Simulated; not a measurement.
# Quasiparticle gap of MgI2/MgI2/MgI2 (1T multilayer)

How far does one-shot GW move the PBEsol gap of MgI2/MgI2/MgI2 (1T multilayer)?

Calculated with an electronic-structure code; PBEsol, then G0W0 on it, plane waves, PAW.

Report form: the programs' logs are mostly left out.

## (1) Set-up

The cell holds 9 atoms: 3 Mg and 6 I. Its edges and angles: a = 4.210 Å, b = 4.210 Å, c = 60.000 Å, α = 90.0°, β = 90.0°, γ = 120.0°. It derives from I2Mg1. Regions: layer 1 (MgI2), 3 atoms (1 Mg and 2 I); layer 2 (MgI2), 3 atoms (1 Mg and 2 I); layer 3 (MgI2), 3 atoms (1 Mg and 2 I). Vacuum lies along c.

The start is a generated structure, not a measured one. At the settings of the band run the largest force is still 0.07 eV/Å. Spin-orbit coupling is left out unless a step names it. The default PAW set here is soft_2. Its files were made with PBE. The Coulomb interaction is cut off across the vacuum.

## (2) Relaxing the structure

The structure is relaxed first.

This step: DFT, PBEsol-D3(BJ), plane waves, PAW.

File input.yaml:

```yaml
crystal:
  lattice:
    - [4.21, 0.0, 0.0]
    - [-2.105, 3.6459669499, 0.0]
    - [0.0, 0.0, 60.0]
  atoms:
    - { symbol: Mg, position: [0.0, 0.0, 0.391] }
    - { symbol: I, position: [0.3333333333, 0.6666666667, 0.4188333333] }
    - { symbol: I, position: [0.6666666667, 0.3333333333, 0.3631666667] }
    - { symbol: Mg, position: [0.0, 0.0, 0.5] }
    - { symbol: I, position: [0.3333333333, 0.6666666667, 0.5278333334] }
    - { symbol: I, position: [0.6666666667, 0.3333333333, 0.4721666666] }
    - { symbol: Mg, position: [0.0, 0.0, 0.609] }
    - { symbol: I, position: [0.3333333333, 0.6666666667, 0.6368333333] }
    - { symbol: I, position: [0.6666666667, 0.3333333333, 0.5811666667] }
  periodic: [true, true, false]
kpoints:
  mp_grid: { grid: [6, 6, 1] }
hamiltonian:
  xc: pbesol
  dispersion: d3bj
scf:
  occupations: { method: fermi_dirac, width: 0.02 }
relax:
  f_tol: 0.01
  max_steps: 100
  cell: {}
```

On the command line:

```bash
dft run input.yaml --threads 8 --pin off --max-ram 17510MiB --backend cpu --events-out ev --progress --plain --runs-dir out
```

The job ended after 29 s (8 threads of Arm Neoverse V1, shared host; peak memory 2.4 GiB).

The steps of the relaxation:

```tsv
step	energy less that of the first step (eV)	largest force component (eV/Å)	volume (Å³)
1	0.0000	0.2493	920.97
2	-0.1461	0.0587	880.89
3	-0.1319	0.2253	841.45
4	-0.1647	0.0287	862.86
5	-0.1659	0.0070	859.10
6	-0.1660	0.0042	858.38
7*	-0.1634	0.0042	858.38
```

Relaxation steps marked * repeat the geometry before them on a plane-wave basis chosen anew for their cell, so energy and pressure can jump there. Relaxation step 3 was tried and not accepted.

Forces are held to the 12 operations that the run works with; a distortion that breaks them can't arise in this run.

```tsv
cell as run	before	after	change
a (Å)	4.210	4.064	-3.5 %
b (Å)	4.210	4.064	-3.5 %
```

The atoms that moved most (Å, along periodic axes as changes of fractional coordinates times the final cell, across vacuum about the mean position):

```tsv
atom	dx	dy	dz	length
I3	0.000	0.000	-0.061	0.061
I8	0.000	0.000	0.061	0.061
Mg7	0.000	0.000	0.052	0.052
Mg1	0.000	0.000	-0.052	0.052
I9	0.000	0.000	0.049	0.049
I2	0.000	0.000	-0.049	0.049
```

The relaxed structure:

```cif
data_structure
_symmetry_space_group_name_H-M 'P 1'
_symmetry_Int_Tables_number 1
_cell_length_a 4.0644
_cell_length_b 4.0644
_cell_length_c 60.0000
_cell_angle_alpha 90.000
_cell_angle_beta 90.000
_cell_angle_gamma 120.000
_cell_volume 858.38
loop_
_atom_site_label
_atom_site_type_symbol
_atom_site_fract_x
_atom_site_fract_y
_atom_site_fract_z
_atom_site_occupancy
Mg1 Mg 0.00000 0.00000 0.39013 1
I2 I 0.33333 0.66667 0.41802 1
I3 I 0.66667 0.33333 0.36215 1
Mg4 Mg 0.00000 0.00000 0.50000 1
I5 I 0.33333 0.66667 0.52783 1
I6 I 0.66667 0.33333 0.47217 1
Mg7 Mg 0.00000 0.00000 0.60987 1
I8 I 0.33333 0.66667 0.63785 1
I9 I 0.66667 0.33333 0.58198 1
```

## (3) Bands along the symmetry lines

Levels along a band path and on the mesh show where this functional puts the band edges.

This step: DFT, PBEsol, plane waves, PAW.

The cell differs from the one that the last finished run ended in (c 60.000 → 56.300 Å).

File input.yaml:

```yaml
crystal:
  lattice:
    - [4.0644261213, 0.0, 0.0]
    - [-2.0322130607, 3.5198962729, 0.0]
    - [0.0, 0.0, 56.3]
  atoms:
    - { symbol: Mg, position: [0.0, 0.0, 0.382909223] }
    - { symbol: I, position: [0.3333333333, 0.6666666667, 0.4126344329] }
    - { symbol: I, position: [0.6666666667, 0.3333333333, 0.353086337] }
    - { symbol: Mg, position: [0.0, 0.0, 0.5] }
    - { symbol: I, position: [0.3333333333, 0.6666666667, 0.529656944] }
    - { symbol: I, position: [0.6666666667, 0.3333333333, 0.470343056] }
    - { symbol: Mg, position: [0.0, 0.0, 0.617090777] }
    - { symbol: I, position: [0.3333333333, 0.6666666667, 0.646913663] }
    - { symbol: I, position: [0.6666666667, 0.3333333333, 0.5873655671] }
  periodic: [true, true, false]
kpoints:
  mp_grid: { grid: [6, 6, 1] }
  band_path:
    path:
      - [0, 0, 0]
      - [0.5, 0, 0]
      - [0.3333333333333, 0.3333333333333, 0]
      - [0, 0, 0]
    npoints: 10
hamiltonian:
  xc: pbesol
scf:
  occupations: { method: fermi_dirac, width: 0.02 }
  n_extra_bands: 7
output:
  eigenvalues: true
  forces: true
  stress: true
  write_density: true
  write_potential: true
  elf: true
  volumetric_format: npy
```

Elapsed: 13 s, on 8 threads; peak memory 2.8 GiB.

This step gave:

| Property | Result |
| --- | --- |
| filled bands | 66 |
| gap | 3.522 eV |
| valence top at | Γ |
| conduction bottom at | k = (0.450, 0.000, 0.000) |
| least direct gap | 3.925 eV |
| cell height | 56.3 Å |
| thickness between outer atoms | 16.54 Å |
| ionisation potential (top face) | 6.241 eV |
| electron affinity (top face) | 2.719 eV |

Over mesh and path the gap is 3.522 eV, from k = Γ to k = (0.450, 0.000, 0.000). The least direct gap found is 3.925 eV, at k = Γ. On the 6×6×1 mesh alone the same run gives 3.524 eV, so that mesh misses an edge of PBEsol: 3.524 − 3.522 = +0.002 eV.

Electronic bands along the path, in eV, zero at the top of the highest nominally filled band:

```tsv
point	band 63	band 64	band 65	band 66	band 67	band 68	band 69	band 70
Γ	-0.04	-0.04	0.00	0.00	3.92	4.28	4.71	4.75
halfway	-0.42	-0.29	-0.29	-0.20	4.28	4.51	4.67	5.32
M	-0.86	-0.74	-0.58	-0.46	3.52	3.53	3.63	4.89
halfway	-0.95	-0.90	-0.68	-0.63	4.00	4.11	4.23	5.58
K	-0.98	-0.98	-0.65	-0.65	3.86	4.29	4.80	5.74
halfway	-0.72	-0.64	-0.42	-0.31	4.75	4.83	4.86	5.84
Γ	-0.04	-0.04	0.00	0.00	3.92	4.28	4.71	4.75
```

Valence density in the ca plane at fractional y = 0.000, with atoms of Mg within 0.2 Å of it. It is the smooth field of the valence electrons, not physical close to the nuclei.

Ten steps, logarithmic in the rise over the least value, from '0' (0 e/Å³) to '9' (24 e/Å³), each cell a mean:
```
00000000000000000000000588500000000000000488
00000000000000000000000133100000000000000134
00000000000000000000110000001100000000111000
00000000000000000001111000011111000001111000
00000000000000000011111000011111000011111100
00000000000000000011211000011211000011211100
00000000000000000011111000011111000011111000
00000000000000000001111000011110000001111000
00000000000000000000000111100000000000000011
00000000000000000000000366300000000000000267
00000000000000000000001699610000000000000599
```
Columns run along c (16.0 Å, from fractional 0.23 to 0.51 of the cell), rows up along a (4.1 Å). Atoms in or near the plane, at fractional coordinates: Mg at (0.38, 0.00), Mg at (0.50, 0.00).

Electrostatic potential energy in the ca plane at fractional y = 0.000, with atoms of Mg within 0.2 Å of it. With pseudopotentials it is smooth inside the atoms' cores, unlike the true potential.

Values in eV, 6 rows by 16 columns, each cell a mean:
```
  0   0   0   0   0   0  -1  -3 -23 -28  -5  -1   0  -1  -7 -33
  0   0   0   0   0   0  -1  -4  -7  -8  -4  -2  -1  -2  -5  -9
  0   0   0   0   0   0  -3  -8  -3  -3  -7  -4  -1  -6  -6  -3
  0   0   0   0   0   0  -3  -7  -4  -4  -6  -4  -1  -5  -6  -3
  0   0   0   0   0   0  -1  -3 -10 -13  -4  -1  -1  -2  -5 -14
  0   0   0   0   0   0   0  -3 -27 -32  -5  -1   0  -1  -8 -37
```
Columns run along c (16.0 Å, from fractional 0.23 to 0.51 of the cell; values clipped at the 3rd and 97th percentile), rows up along a (4.1 Å). Atoms in or near the plane, at fractional coordinates: Mg at (0.38, 0.00), Mg at (0.50, 0.00).

## (4) The quasiparticle correction

G0W0 replaces the xc potential by a self-energy built once from the orbitals of the start. Levels are corrected in the window of bands that the input names, at points of the mesh.

This step: G0W0 on PBEsol, plane waves, PAW.

input.yaml, the sections that differ from step 3:

```yaml
kpoints:
  mp_grid: { grid: [3, 3, 1] }
scf:
  occupations: { method: fixed }
  convergence: { dr2_threshold: 1.0e-10 }
gw:
  n_empty_bands: 958
  ecut_chi: 65.0
  qp_bands: [v3, c3]
  qp_kpoints: band_edges
  screening: { model: contour_deformation }
# crystal, hamiltonian: as in step 3
# output: removed
```

Elapsed: 4.6 min, on 8 threads; peak memory 10 GiB; 34 min of CPU time.

This step gave:

```yaml
bands_summed: 1024
plane_waves_in_the_screening_matrix: 993
q_points_in_the_mesh: 9
g0w0_gap_over_the_corrected_points: 5.296 eV
k_of_the_valence_top: 0, 0, 0
k_of_the_conduction_bottom: 0.3333, 0.3333, 0
starting_gap_on_the_mesh: 3.811 eV
z_at_the_valence_top: 0.7886
z_at_the_conduction_bottom: 0.8087
least_direct_g0w0_gap_over_the_corrected_points: 5.497 eV
```

Over all 3 irreducible mesh points the G0W0 gap is 5.296 eV, from k = Γ to k = (0.333, 0.333, 0.000). The PBEsol gap of this run on the mesh is 3.811 eV. Other states bound it: the two that bound the G0W0 gap lie 3.835 eV apart in PBEsol, so state for state the correction is 5.296 − 3.835 = +1.461 eV, while gap against gap it is 5.296 − 3.811 = +1.485 eV. The start of this run differs from the step before in mesh (6×6×1 and 3×3×1).

Labels follow the order of the start: v1 is the top filled band, c1 the lowest empty one; levels that stay degenerate share a row, the window can cut a multiplet, doubted levels are not marked in this list, bands outside the window were not corrected, and the list may be a part of the corrected levels. Levels before and after the correction, in eV, zero at the valence-band top of each column:

```tsv
	conduction bottom	valence top
Kohn-Sham	3.81	0.00
G0W0	5.30	0.00
```

```tsv
	level	occupation	energy (eV)
Kohn-Sham	Γ v3	2	-0.037
Kohn-Sham	Γ v2-v1	2	0.000
Kohn-Sham	Γ c1	0	3.910
Kohn-Sham	Γ c2	0	4.260
Kohn-Sham	Γ c3	0	4.689
Kohn-Sham	(0.333 0.333 0) v3	2	-0.978
Kohn-Sham	(0.333 0.333 0) v2-v1	2	-0.647
Kohn-Sham	(0.333 0.333 0) c1	0	3.835
Kohn-Sham	(0.333 0.333 0) c2	0	4.271
Kohn-Sham	(0.333 0.333 0) c3	0	4.773
G0W0	Γ v3	2	-0.073
G0W0	Γ v2-v1	2	0.000
G0W0	Γ c1	0	5.497
G0W0	Γ c2	0	5.925
G0W0	Γ c3	0	6.390
G0W0	(0.333 0.333 0) v3	2	-1.062
G0W0	(0.333 0.333 0) v2-v1	2	-0.610
G0W0	(0.333 0.333 0) c1	0	5.296
G0W0	(0.333 0.333 0) c2	0	5.854
G0W0	(0.333 0.333 0) c3	0	6.450
```

The parts of the quasiparticle energy for the two states that bound the G0W0 gap, in eV on the run's own scale (QP = start + Σx + Σc − Vxc, with Σc at the quasiparticle energy):

```tsv
edge	k	band	start	Σx	Σc	Vxc	Z	QP
valence top	Γ	65	−6.202	−18.044	1.910	−15.296	0.789	−7.041
conduction bottom	(0.333, 0.333, 0.000)	67	−2.367	−6.380	−3.457	−10.460	0.809	−1.745
```

## (5) Spin-orbit coupling

This run has two-component orbitals with spin-orbit coupling.

This step: DFT, PBEsol with spin-orbit coupling, plane waves, PAW.

input.yaml, the sections that differ from step 4:

```yaml
kpoints:
  mp_grid: { grid: [6, 6, 1] }
  band_path:
    path:
      - [0.0, 0.0, 0.0]
      - [0.5, 0.0, 0.0]
      - [0.3333333333, 0.3333333333, 0.0]
      - [0.45, 0.0, 0.0]
    npoints: 1
scf:
  occupations: { method: fixed }
  n_extra_bands: 14
magnetization:
  noncollinear: true
  spin_orbit: true
output:
  eigenvalues: true
  forces: true
  stress: true
  write_density: true
  write_potential: true
  elf: true
  volumetric_format: npy
# crystal, hamiltonian: as in step 4
# gw: removed
```

Elapsed: 96 s, on 8 threads; peak memory 8 GiB.

Numbers from this step:

```yaml
gap: 3.157 eV
valence_top_at: Γ
conduction_bottom_at: k = (0.450, 0.000, 0.000)
least_direct_gap: 3.563 eV
cell_height: 56.3 Å
thickness_between_outer_atoms: 16.54 Å
ionisation_potential_top_face: 5.865 eV
electron_affinity_top_face: 2.709 eV
```

Over mesh and listed points the gap is 3.157 eV, from k = Γ to k = (0.450, 0.000, 0.000). The least direct gap found is 3.563 eV, at k = Γ. On the 6×6×1 mesh alone the same run gives 3.159 eV, so that mesh misses an edge of PBEsol+SOC: 3.159 − 3.157 = +0.002 eV. PBEsol+SOC against PBEsol: 3.157 − 3.522 = −0.365 eV, with the same mesh, set of files (read in its fully relativistic form for the spin-orbit run) and cutoff, and both edges at the same k points. The spin-orbit run sees mesh and listed points alone, so its gap is an upper bound: the coupling can move an edge off these points, and the change over the zone, its sign included where it is small, is not known.

## (6) Side by side

Each gap is the least one over the points named; times are wall times on shared hosts, not benchmarks. A G0W0 time includes the run's own self-consistent start. Runs with listed points see these and the mesh alone, so an edge that moves elsewhere is missed. Rows marked * are further runs, not shown as steps, whose inputs differ from the G0W0 step on the same start in the columns given; solver thresholds can differ too.

```tsv
level	mesh	files, cutoff	bands summed, screening	points	gap (eV)	valence top	conduction bottom	least direct gap (eV)	time
PBEsol	6×6×1	soft_2 PAW, 420 eV	-	mesh and path	3.522	Γ	(0.450, 0.000, 0.000)	3.925	13 s
PBEsol+SOC	6×6×1	soft_2 PAW, 420 eV	-	mesh and listed points	3.157	Γ	(0.450, 0.000, 0.000)	3.563	96 s
G0W0@PBEsol*	3×3×1	soft_2 PAW, 420 eV	461, 36 eV	all 3 irreducible mesh points	5.163	Γ	(0.333, 0.333, 0.000)	5.309	56 s
G0W0@PBEsol	3×3×1	soft_2 PAW, 420 eV	1024, 65 eV	all 3 irreducible mesh points	5.296	Γ	(0.333, 0.333, 0.000)	5.497	4.6 min
```

## (7) What came out

| Quantity | Value |
| --- | --- |
| PBEsol gap over mesh and path | 3.522 eV, from k = Γ to k = (0.450, 0.000, 0.000) |
| G0W0@PBEsol gap over all 3 irreducible mesh points | 5.296 eV, from k = Γ to k = (0.333, 0.333, 0.000) |
| PBEsol+SOC gap over mesh and listed points | 3.157 eV |
| GW settings | 3×3×1 mesh, 958 empty bands, screening to 65 eV |
| known limits | finite bands, screening cutoff and k mesh; no spin-orbit coupling in G0W0; screening cutoff under 40 eV in some runs |

Over all 3 irreducible mesh points the G0W0 gap is 5.296 eV, from k = Γ to k = (0.333, 0.333, 0.000). The PBEsol gap of this run on the mesh is 3.811 eV. Other states bound it: the two that bound the G0W0 gap lie 3.835 eV apart in PBEsol, so state for state the correction is 5.296 − 3.835 = +1.461 eV, while gap against gap it is 5.296 − 3.811 = +1.485 eV. The valence state moves by −7.041 − (−6.202) = −0.839 eV and the conduction state by −1.745 − (−2.367) = +0.622 eV, on the run's own scale; with 461 bands the edge states move by −0.505 and +0.822 eV, so the split between the edges depends on the bands and cutoff. Over mesh and path, PBEsol puts the conduction bottom at k = (0.450, 0.000, 0.000), where no G0W0 correction was computed. The G0W0 gap over the whole zone is therefore not known from this run; at its settings it can only be equal to or under the 5.296 eV found, and no correction is carried over from another point. For the start itself the gap is 3.522 eV over mesh and path and 3.811 eV on the mesh of the G0W0 run, in runs that differ in mesh (6×6×1 and 3×3×1). From 461 bands and 36 eV to 1024 bands and 65 eV the gap moves by 5.296 − 5.163 = +0.133 eV; bands and screening cutoff rise together, so their parts are not told apart. Two runs can't test a law of convergence, so the limit is not known. PBEsol+SOC against PBEsol: 3.157 − 3.522 = −0.365 eV, with the same mesh, set of files (read in its fully relativistic form for the spin-orbit run) and cutoff, and both edges at the same k points. The spin-orbit run sees mesh and listed points alone, so its gap is an upper bound: the coupling can move an edge off these points, and the change over the zone, its sign included where it is small, is not known. What spin-orbit coupling does to the G0W0 levels was not computed, so no sum with the G0W0 gap is formed. The G0W0 runs are scalar-relativistic. No pair of G0W0 runs that differ in the mesh alone is shown (3×3×1 is a supercell whose nearest images lie 12 Å apart), so the error from the mesh is not known here. G0W0 is shown with one set of atomic data (soft_2 PAW), so the error from the files is not known here. A screening cutoff under 40 eV is crude: G0W0@PBEsol with 461 bands at 36 eV.

[Paths, hosts, dates, memory and timing lines, banners, echoed tables and standing remarks are left out of the program output.]

[Logs are printed without paths, hosts, clocks, repeated set-up lines and the standing remarks that a program may print on its own settings, such as how far it seeks lower states.]

[Runs of the session that timed out or met a known fault of the program may be left out.]

[Cells called generated may have been cut or substituted from an entry of the Crystallography Open Database or the Materials Project.]

[Hosts, paths, dates, database ids (printed as entryN), source tags and the programs' standing remarks are cut or masked in the printed files.]
